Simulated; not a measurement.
# Simulated STM of Pb(110)-(1x3) missing row, part 2 of 3

What would an STM show on Pb(110)-(1x3) missing row at several biases?

Plane-wave DFT, PBE, built-in PAW (the session's first sound run).

So far, work function, upper face (eV): step 2 (relaxing the slab) 3.71.

### Step 3. Band densities for the images

This step: plane-wave DFT, PBE, built-in PAW; Tersoff-Hamann images.

In the Tersoff-Hamann model the current follows the density of the states between the Fermi level and the bias, at the tip's place. That density is a faint tail, so the mesh is dense, empty bands are added and converged tightly, and narrow windows give the spectrum.

Contents of input.yaml:

```yaml
crystal:
  lattice:
    - [14.85, 0.0, 0.0]
    - [0.0, 3.5001785669, 0.0]
    - [0.0, 0.0, 24.0003571337]
  atoms:
    - { symbol: Pb, position: [1.7e-09, 0.0, 0.3541613965] }
    - { symbol: Pb, position: [0.3333333317, 0.0, 0.3541613965] }
    - { symbol: Pb, position: [0.6666666667, 0.0, 0.3541613965] }
    - { symbol: Pb, position: [0.1666666667, 0.5, 0.4270806983] }
    - { symbol: Pb, position: [0.5000000017, 0.5, 0.4270806983] }
    - { symbol: Pb, position: [0.8333333317, 0.5, 0.4270806983] }
    - { symbol: Pb, position: [-0.0002350662, 0.0, 0.5007898342] }
    - { symbol: Pb, position: [0.3335683995, 0.0, 0.5007898342] }
    - { symbol: Pb, position: [0.6666666667, 0.0, 0.4994433573] }
    - { symbol: Pb, position: [0.1666666667, 0.5, 0.5788992887] }
    - { symbol: Pb, position: [0.4977977857, 0.5, 0.5730590273] }
    - { symbol: Pb, position: [0.8355355476, 0.5, 0.5730590273] }
    - { symbol: Pb, position: [-0.0039870964, 0.0, 0.6412679524] }
    - { symbol: Pb, position: [0.3373204298, 0.0, 0.6412679524] }
kpoints:
  mp_grid: { grid: [4, 18, 1] }
hamiltonian:
  xc: pbe
scf:
  occupations: { method: fermi_dirac, width: 0.05 }
  convergence: { dr2_threshold: 1.0e-09 }
  n_extra_bands: 28
efield:
  axis: 3
  dipole_correction: true
  ramp_position: 0.97
  ramp_width: 0.06
output:
  band_densities:
    - { e_range: [-0.1, 0] }
    - { e_range: [-0.5, 0] }
    - { e_range: [-1.0, 0] }
    - { e_range: [0, 0.1] }
    - { e_range: [0, 0.5] }
    - { e_range: [0, 1.0] }
    - { e_range: [-2.0, -1.8] }
    - { e_range: [-1.8, -1.6] }
    - { e_range: [-1.6, -1.4] }
    - { e_range: [-1.4, -1.2] }
    - { e_range: [-1.2, -1.0] }
    - { e_range: [-1.0, -0.8] }
    - { e_range: [-0.8, -0.6] }
    - { e_range: [-0.6, -0.4] }
    - { e_range: [-0.4, -0.2] }
    - { e_range: [-0.2, 0.0] }
    - { e_range: [0.0, 0.2] }
    - { e_range: [0.2, 0.4] }
    - { e_range: [0.4, 0.6] }
    - { e_range: [0.6, 0.8] }
    - { e_range: [0.8, 1.0] }
    - { e_range: [1.0, 1.2] }
    - { e_range: [1.2, 1.4] }
    - { e_range: [1.4, 1.6] }
    - { e_range: [1.6, 1.8] }
    - { e_range: [1.8, 2.0] }
  band_residual_tolerance: 0.0001
  dos: { projected: true, e_range: [-5, 4] }
  write_potential: true
  write_density: true
  volumetric_format: npy
```

Run with:

```console
> dft run input.yaml --threads 4 --pin off --max-ram 6144MiB --backend cpu --events-out ev --progress --plain --runs-dir out
```

Numbers of over 12 decimals in the logs are rounded to 6 here.

Log:

```text
[...]
Crystal: 14 atoms, lattice volume = 1247.482 Å³
Basis set: ecut = 420 eV, 24359 PW (Γ)
Bands: 126, of which v1, the nominal top of the filled ones, is band 98 counted from 1 (97 counted from 0)
Symmetry: 4 space group operations
[...]
k-points: 30 of 72
[...]
SCF iter   1: F=—  HF=-166687.584426 eV  |F-HF|=—  |Δ(HF+E_count)|=         —  Δρ=1.02e-3  dr2=4.43e-2  ethr=1.77e-3  p=-0.028 e·Å  D=-4.03e-3 V/Å  ΔV_dip=0.10 eV  dr2_dipole=1.75e-5  V_vac-E_F(+/−)=3.65/3.55 eV  ⟨swp⟩=6.4  Hψ=14971  notcnv=0  defer=265
[...]
SCF iter   9: F=-166687.588064 eV  HF=-166687.588064 eV  |F-HF|=4.37e-10  |Δ(HF+E_count)|=   1.72e-9  Δρ=1.76e-7  dr2=8.31e-10  ethr=1.00e-12  p=-0.023 e·Å  D=-3.38e-3 V/Å  ΔV_dip=0.08 eV  dr2_dipole=2.67e-12  V_vac-E_F(+/−)=3.68/3.60 eV  ⟨swp⟩=16.0  Hψ=25066  notcnv=0
SCF 1 converged in 9 iterations: F = -166687.588064 eV  dr2 = 8.31e-10
[...]
WARN: The input density's exchange-correlation potential varies sharply where the density is thin. Do not read a vacuum level from v_tot or v_xc, or from such a field of the output density. On a cell that repeats whose density bears no net charge and no dipole along the vacuum's axis use v_es (v_loc + v_h of the components); under efield.dipole_correction with no amplitude use v_es + v_field, which holds any external [...]
SCF converged after 9 iterations
Free energy (F): -166687.588064 eV
[...]
Internal energy: -166687.510816 eV  (E = F + TS)
E sigma→0 (E₀):  -166687.549440 eV
Entropy (-TS):   -0.077248 eV (-5.518 meV/atom)
Fermi energy:    1.334194 eV
Dipole field:    D = -0.003381 V/Å  (p = -0.023311 e·Å, saw-weighted, corrected)
Work function:   Φ+ = 3.6794 eV   Φ− = 3.5982 eV
[...]
--- Band table (eV; the first three rows and the last of 30) ---
  k-point 0: bands = [... 94 lower, 0.6835, 1.2056, 1.8653, 2.1565, 2.2523, 2.7527, 3.0707, 3.2123, ... 24 higher]
  k-point 1: bands = [... 94 lower, 0.7012, 1.2388, 1.8775, 2.1456, 2.2640, 2.7457, 3.0179, 3.2249, ... 24 higher]
  k-point 2: bands = [... 94 lower, 0.7686, 1.3330, 1.8636, 2.0137, 2.2769, 2.5906, 2.7715, 2.8032, ... 24 higher]
  k-point 29: bands = [... 94 lower, -0.6315, -0.5237, -0.4458, -0.1520, 0.9265, 1.2057, 1.7242, 1.8372, ... 24 higher]
--- Band densities, each state counted as filled ---
  window                                       electrons  max residual (eV)  cut levels
  e_range: [-0.1, 0]                            0.972222             4.6e-6           0
  e_range: [-0.5, 0]                            3.611111             4.6e-6           0
  e_range: [-1, 0]                              8.222222             4.6e-6           0
  e_range: [0, 0.1]                             1.027778             5.0e-6           0
  e_range: [0, 0.5]                             4.027778             1.9e-5           0
  e_range: [0, 1]                               8.416667             3.3e-5           0
  e_range: [-2, -1.8]                           2.138889             1.9e-6           0
  e_range: [-1.8, -1.6]                         1.250000             7.8e-7           0
  e_range: [-1.6, -1.4]                         2.305556             2.1e-6           0
  e_range: [-1.4, -1.2]                         1.916667             1.6e-6           0
  e_range: [-1.2, -1]                           1.333333             1.1e-6           0
  e_range: [-1, -0.8]                           1.611111             1.3e-6           0
  e_range: [-0.8, -0.6]                         2.222222             1.5e-6           0
  e_range: [-0.6, -0.4]                         1.250000             1.9e-6           0
  e_range: [-0.4, -0.2]                         1.638889             2.0e-6           0
  e_range: [-0.2, 0]                            1.500000             4.6e-6           0
  e_range: [0, 0.2]                             2.083333             9.2e-6           0
  e_range: [0.2, 0.4]                           1.277778             1.2e-5           0
  e_range: [0.4, 0.6]                           1.527778             3.3e-5           0
  e_range: [0.6, 0.8]                           1.583333             3.0e-5           0
  e_range: [0.8, 1]                             1.944444             3.3e-5           0
  e_range: [1, 1.2]                             2.555556             2.8e-5           0
  e_range: [1.2, 1.4]                           1.638889             3.0e-5           0
  e_range: [1.4, 1.6]                           2.638889             3.4e-5           0
  e_range: [1.6, 1.8]                           2.500000             2.8e-5           0
  e_range: [1.8, 2]                             2.222222             3.5e-5           0
```

Wall time 2.1 min (4 threads of Intel Xeon Platinum 8488C (Sapphire Rapids), shared host); peak memory 4.8 GiB; 8 min of CPU time.

Numbers from this step:

| Item | Value |
| --- | --- |
| energy at zero smearing | -166687.5494 eV |
| work function, upper face | 3.679 eV |
| work function, lower face | 3.598 eV |
| dipole along the normal | -0.02331 e·Å |
| decay constant at -0.1 V | 1.057 Å⁻¹ |
| decay constant at -0.5 V | 1.099 Å⁻¹ |
| decay constant at -1 V | 1.118 Å⁻¹ |
| decay constant at +0.1 V | 0.9523 Å⁻¹ |
| decay constant at +0.5 V | 0.9750 Å⁻¹ |
| decay constant at +1 V | 0.9401 Å⁻¹ |
| step between the vacuum levels | 0.08116 eV |

Tip height over the top atom over a1 and a2. Constant current at the density 1.786e-04 e/Å^3, sample bias +1 V.

Ten even steps from '0' (1.62 Å) to '9' (3.94 Å):
```
9998778999987531001246899
9998778999987531001246899
9998778999987531001246899
9987778999987531001246899
9987778999986531001246899
9987778999986531001246799
9987778999986531001246799
9987778999986431001246789
9987678999986431001246789
9987678999986431001246789
9987678999986431001246789
9987678999986431001246789
9987678999986431001246789
9987678999986431001246789
9987678999986431001246789
9987778999986431001246789
9987778999986531001246799
9987778999986531001246799
9987778999986531001246899
9987778999987531001246899
9998778999987531001246899
9998778999987531001246899
9998778999987531001246899
9998778999987531001246899
```
Columns: a1 from 0 to 0.96; rows upwards: a2 from 0 to 0.958.

Tip height over the top atom over a1 and a2. Constant current at the density 3.083e-05 e/Å^3, sample bias -0.5 V.

Ten even steps from '_' (1.61 Å) to '@' (3.87 Å):
```
@@@@@@%%##%%%%@@@@@@@@%%##**==::____..--++##%%@@@@
@@@@@@%%##%%%%@@@@@@@@%%##**==::____..--++##%%@@@@
@@@@@@%%##%%%%@@@@@@@@%%##**==::____..--++##%%@@@@
@@@@@@%%####%%@@@@@@@@%%##**==::____..--++##%%@@@@
@@@@@@%%####%%@@@@@@@@%%##**==::____..--++##%%@@@@
@@@@@@%%####%%@@@@@@@@%%##**==::____..--++##%%@@@@
@@@@@@%%####%%@@@@@@@@%%##**==::____..--++##%%@@@@
@@@@%%%%####%%@@@@@@@@%%##**==::____..--++##%%@@@@
@@@@%%%%####%%@@@@@@@@%%##**==::____..--++**%%@@@@
@@@@%%%%####%%@@@@@@@@%%##++==::____..--++**%%%%@@
@@@@%%%%####%%@@@@@@@@%%##++==::____..--++**%%%%@@
@@@@%%%%####%%@@@@@@@@%%##++==::____..--++**%%%%@@
@@@@%%%%####%%@@@@@@@@%%##++==::____..--++**%%%%@@
@@@@%%%%####%%@@@@@@@@%%##++==::____..--++**%%%%@@
@@@@%%%%####%%@@@@@@@@%%##**==::____..--++**%%@@@@
@@@@%%%%####%%@@@@@@@@%%##**==::____..--++##%%@@@@
@@@@@@%%####%%@@@@@@@@%%##**==::____..--++##%%@@@@
@@@@@@%%####%%@@@@@@@@%%##**==::____..--++##%%@@@@
@@@@@@%%####%%@@@@@@@@%%##**==::____..--++##%%@@@@
@@@@@@%%####%%@@@@@@@@%%##**==::____..--++##%%@@@@
@@@@@@%%##%%%%@@@@@@@@%%##**==::____..--++##%%@@@@
@@@@@@%%##%%%%@@@@@@@@%%##**==::____..--++##%%@@@@
@@@@@@%%##%%%%@@@@@@@@%%##**==::____..--++##%%@@@@
@@@@@@%%##%%%%@@@@@@@@%%##**==::____..--++##%%@@@@
```
Columns: a1 from 0 to 0.96; rows upwards: a2 from 0 to 0.958.

Tip height over the top atom over a1 and a2. Constant current at the density 7.212e-05 e/Å^3, sample bias -1 V.

Ten even steps from '_' (1.77 Å) to '@' (3.88 Å):
```
@@@@%%##**##%%@@@@@@@@%%##**==..____..--++##%%@@@@
@@@@%%##**##%%@@@@@@@@%%##**==..____..--++##%%@@@@
@@@@%%##**##%%@@@@@@@@%%##**==..____..--++##%%@@@@
@@@@%%##**##%%@@@@@@@@%%##++--..____..--++##%%@@@@
@@@@%%##**##%%@@@@@@@@%%##++--..____..--++##%%@@@@
@@@@%%##**##%%@@@@@@@@%%##++--..____..--++**%%@@@@
@@@@%%##**##%%@@@@@@@@%%##++--..____..--++**%%@@@@
@@@@%%##**##%%@@@@@@@@%%##++--..____..--++**%%@@@@
@@@@%%##**##%%@@@@@@@@%%##++--..____..--++**%%@@@@
@@@@%%##**##%%@@@@@@@@%%##++--..____..--++**%%@@@@
@@@@%%##**##%%@@@@@@@@%%##++--..____..--++**%%@@@@
@@@@%%##**##%%@@@@@@@@%%##++--..____..--++**%%@@@@
@@@@%%##**##%%@@@@@@@@%%##++--..____..--++**%%@@@@
@@@@%%##**##%%@@@@@@@@%%##++--..____..--++**%%@@@@
@@@@%%##**##%%@@@@@@@@%%##++--..____..--++**%%@@@@
@@@@%%##**##%%@@@@@@@@%%##++--..____..--++**%%@@@@
@@@@%%##**##%%@@@@@@@@%%##++--..____..--++**%%@@@@
@@@@%%##**##%%@@@@@@@@%%##++--..____..--++**%%@@@@
@@@@%%##**##%%@@@@@@@@%%##++--..____..--++##%%@@@@
@@@@%%##**##%%@@@@@@@@%%##++--..____..--++##%%@@@@
@@@@%%##**##%%@@@@@@@@%%##**==..____..--++##%%@@@@
@@@@%%##**##%%@@@@@@@@%%##**==..____..--++##%%@@@@
@@@@%%##**##%%@@@@@@@@%%##**==..____..--++##%%@@@@
@@@@%%##**##%%@@@@@@@@%%##**==..____..--++##%%@@@@
```
Columns: a1 from 0 to 0.96; rows upwards: a2 from 0 to 0.958.

Density over a1 and a2. Constant height 3.5 Å over the top atom, sample bias +0.5 V.

Ten even steps from '0' (0.03 × 1e-4 e/Å³) to '9' (1.78 × 1e-4 e/Å³):
```
9864335799742100000012469
9864335799742100000012469
9864335799742100000002468
9864335799742100000002468
9854335799742100000002368
9753335788742100000002368
8753334688642100000002368
8753334688642100000002357
8753334688642100000002357
8753334677642100000001357
8753334677642100000001357
8753334677642100000001357
8753334677642100000001357
8753334677642100000001357
8753334688642100000002357
8753334688642100000002357
8753334688642100000002368
9753335788742100000002368
9854335799742100000002368
9864335799742100000002468
9864335799742100000002468
9864335799742100000012469
9864335799742100000012469
9864335799752100000012469
```
Columns: a1 from 0 to 0.96; rows upwards: a2 from 0 to 0.958.

Local density of states 4 A over the top atom against energy, zero at the Fermi level; values in e/(Å³ eV):

| energy (eV) | mean over the cell | over Pb (atom 13) |
| --- | --- | --- |
| -1.90 | 5.8e-6 | 1.5e-5 |
| -1.70 | 4.8e-6 | 1.2e-5 |
| -1.50 | 5.1e-6 | 1.3e-5 |
| -1.30 | 2.0e-5 | 4.1e-5 |
| -1.10 | 1.2e-5 | 3.1e-5 |
| -0.90 | 1.7e-5 | 4.4e-5 |
| -0.70 | 4.2e-5 | 9.4e-5 |
| -0.50 | 1.0e-5 | 2.3e-5 |
| -0.30 | 1.4e-5 | 3.0e-5 |
| -0.10 | 3.4e-5 | 8.0e-5 |
| -0.05 | 5.6e-5 | 1.3e-4 |
| 0.05 | 1.3e-4 | 2.9e-4 |
| 0.10 | 1.0e-4 | 2.2e-4 |
| 0.30 | 2.8e-5 | 6.1e-5 |
| 0.50 | 5.1e-5 | 1.0e-4 |
| 0.70 | 5.6e-5 | 1.4e-4 |
| 0.90 | 1.1e-4 | 2.7e-4 |
| 1.10 | 1.5e-4 | 3.5e-4 |
| 1.30 | 9.3e-5 | 2.2e-4 |
| 1.50 | 1.5e-4 | 3.4e-4 |
| 1.70 | 2.8e-4 | 5.5e-4 |
| 1.90 | 6.9e-4 | 0.00134 |

States from 0 to 0.1 eV. Table of planar mean of the window's density by height over the top atom:

| height over the top atom (Å) | planar mean of the window's density (e/Å³) |
| --- | --- |
| 1.50 | 9.6e-4 |
| 1.75 | 6.9e-4 |
| 2.00 | 4.7e-4 |
| 2.25 | 3.1e-4 |
| 2.50 | 2.0e-4 |
| 2.75 | 1.3e-4 |
| 3.00 | 8.5e-5 |
| 3.25 | 5.4e-5 |
| 3.50 | 3.4e-5 |
| 3.75 | 2.1e-5 |
| 4.00 | 1.3e-5 |
| 4.25 | 8.2e-6 |
| 4.50 | 5.0e-6 |
| 4.75 | 3.1e-6 |
| 5.00 | 1.9e-6 |
| 5.25 | 1.1e-6 |
| 5.50 | 7.0e-7 |
| 5.75 | 4.3e-7 |
| 6.00 | 2.6e-7 |
| 6.25 | 1.6e-7 |
| 6.50 | 9.8e-8 |
| 6.75 | 6.0e-8 |
| 7.00 | 3.8e-8 |

Projected DOS per atom over height of the atomic layer and energy from the Fermi level. Layers: Pb3 Pb3 Pb3 Pb3 Pb2 from below.

Ten even steps from '0' (0.00 states/eV) to '9' (0.95 states/eV), each cell a mean:
```
68966
58776
78677
88789
97789
98688
95589
94678
93456
93458
74446
85458
66466
77676
68886
79987
34543
12321
00100
00000
00000
00000
```
Columns: height of the atomic layer (Å) from 8.5 to 15.4 (not evenly spaced); rows upwards: energy from the Fermi level (eV) from -4.97 to 3.92.

Band density in the ca plane at fractional y = 0.000, with atoms of Pb within 0.2 Å of it.

Values in units of 1e-3 Å⁻³, 13 rows by 16 columns, each cell a mean:
```
0.0 0.2 1.4 2.6 3.6 4.1 1.6 2.2 1.3 2.6 3.9 3.3 2.7 0.6 0.1 0.0
0.0 0.1 0.3 0.9 1.7 1.6 1.1 1.3 1.7 2.0 2.6 2.0 0.9 0.2 0.0 0.0
0.0 0.1 0.5 1.5 2.2 1.2 0.8 0.8 1.3 1.8 1.4 0.6 0.2 0.0 0.0 0.0
0.0 0.3 1.8 4.4 5.1 4.2 1.4 1.2 1.1 0.8 0.4 0.1 0.0 0.0 0.0 0.0
0.0 0.4 2.5 4.5 6.5 5.5 2.4 1.8 1.3 0.6 0.2 0.1 0.0 0.0 0.0 0.0
0.0 0.2 1.0 3.4 4.5 2.3 0.7 0.9 1.2 1.3 0.9 0.3 0.1 0.0 0.0 0.0
0.0 0.1 0.3 0.7 1.2 1.0 1.0 0.9 1.5 2.0 1.9 1.1 0.4 0.1 0.0 0.0
0.0 0.1 0.7 1.8 2.8 3.0 1.3 1.8 1.5 2.1 3.5 2.6 1.8 0.4 0.1 0.0
0.0 0.3 2.0 3.3 4.5 3.8 1.4 2.4 1.6 2.9 4.0 4.5 3.3 0.7 0.1 0.0
0.0 0.2 1.2 2.7 1.9 2.4 0.7 2.0 1.8 2.0 3.6 2.8 2.0 0.4 0.1 0.0
0.0 0.1 0.2 0.5 0.6 0.9 0.6 0.5 0.5 1.0 1.2 0.6 0.3 0.1 0.0 0.0
0.0 0.1 0.5 1.4 1.5 1.6 0.7 1.2 1.1 1.3 2.2 1.8 0.8 0.2 0.0 0.0
0.0 0.3 1.9 3.6 3.4 3.1 1.0 2.3 2.0 2.7 4.1 3.9 3.1 0.6 0.1 0.0
```
Columns run along c (16.0 Å, from fractional 0.18 to 0.85 of the cell), rows up along a (14.8 Å). Atoms in or near the plane, at fractional coordinates: Pb at (0.35, 0.00), Pb at (0.35, 0.33), Pb at (0.35, 0.67), Pb at (0.50, 0.00), Pb at (0.50, 0.33), Pb at (0.50, 0.67), Pb at (0.64, 0.00), Pb at (0.64, 0.34).

Band density in the ca plane at fractional y = 0.000, with atoms of Pb within 0.2 Å of it.

Values in units of 1e-2 Å⁻³, 13 rows by 16 columns, each cell a mean:
```
0.0 0.0 0.4 1.1 1.5 1.3 0.9 0.8 0.6 0.9 1.2 1.4 0.8 0.1 0.0 0.0
0.0 0.0 0.1 0.5 0.9 0.8 0.5 0.4 0.5 0.6 0.9 0.8 0.3 0.1 0.0 0.0
0.0 0.0 0.1 0.4 0.7 0.6 0.5 0.4 0.5 0.7 0.4 0.2 0.1 0.0 0.0 0.0
0.0 0.1 0.5 1.2 1.2 1.6 1.1 0.7 0.9 0.6 0.2 0.0 0.0 0.0 0.0 0.0
0.0 0.1 0.8 1.5 1.8 2.1 1.6 1.1 1.3 0.7 0.1 0.0 0.0 0.0 0.0 0.0
0.0 0.0 0.3 0.8 1.1 0.9 0.6 0.5 0.7 0.6 0.3 0.1 0.0 0.0 0.0 0.0
0.0 0.0 0.1 0.3 0.5 0.6 0.5 0.4 0.5 0.7 0.6 0.4 0.1 0.0 0.0 0.0
0.0 0.0 0.2 0.9 1.4 1.1 0.6 0.6 0.5 0.7 1.2 1.2 0.6 0.1 0.0 0.0
0.0 0.1 0.5 1.1 1.6 1.2 1.0 0.9 0.9 1.2 1.1 1.6 0.9 0.2 0.0 0.0
0.0 0.0 0.3 1.1 1.1 1.0 0.5 0.7 0.8 0.9 1.3 1.2 0.6 0.1 0.0 0.0
0.0 0.0 0.1 0.3 0.6 0.5 0.3 0.3 0.4 0.6 0.7 0.5 0.2 0.0 0.0 0.0
0.0 0.0 0.2 0.7 1.0 0.7 0.4 0.4 0.5 0.7 1.0 0.9 0.3 0.1 0.0 0.0
0.0 0.1 0.5 1.2 1.3 1.0 0.8 0.8 1.0 1.2 1.2 1.4 0.8 0.1 0.0 0.0
```
Columns run along c (16.0 Å, from fractional 0.18 to 0.85 of the cell), rows up along a (14.8 Å). Atoms in or near the plane, at fractional coordinates: Pb at (0.35, 0.00), Pb at (0.35, 0.33), Pb at (0.35, 0.67), Pb at (0.50, 0.00), Pb at (0.50, 0.33), Pb at (0.50, 0.67), Pb at (0.64, 0.00), Pb at (0.64, 0.34).

(Continued in part 3 of 3.)

[Logs are printed without paths, hosts, clocks, repeated set-up lines and the standing remarks that a program may print on its own settings, such as how far it seeks lower states.]

[Hosts, paths, dates, database ids (printed as entryN), source tags and the programs' standing remarks are cut or masked in the printed files.]
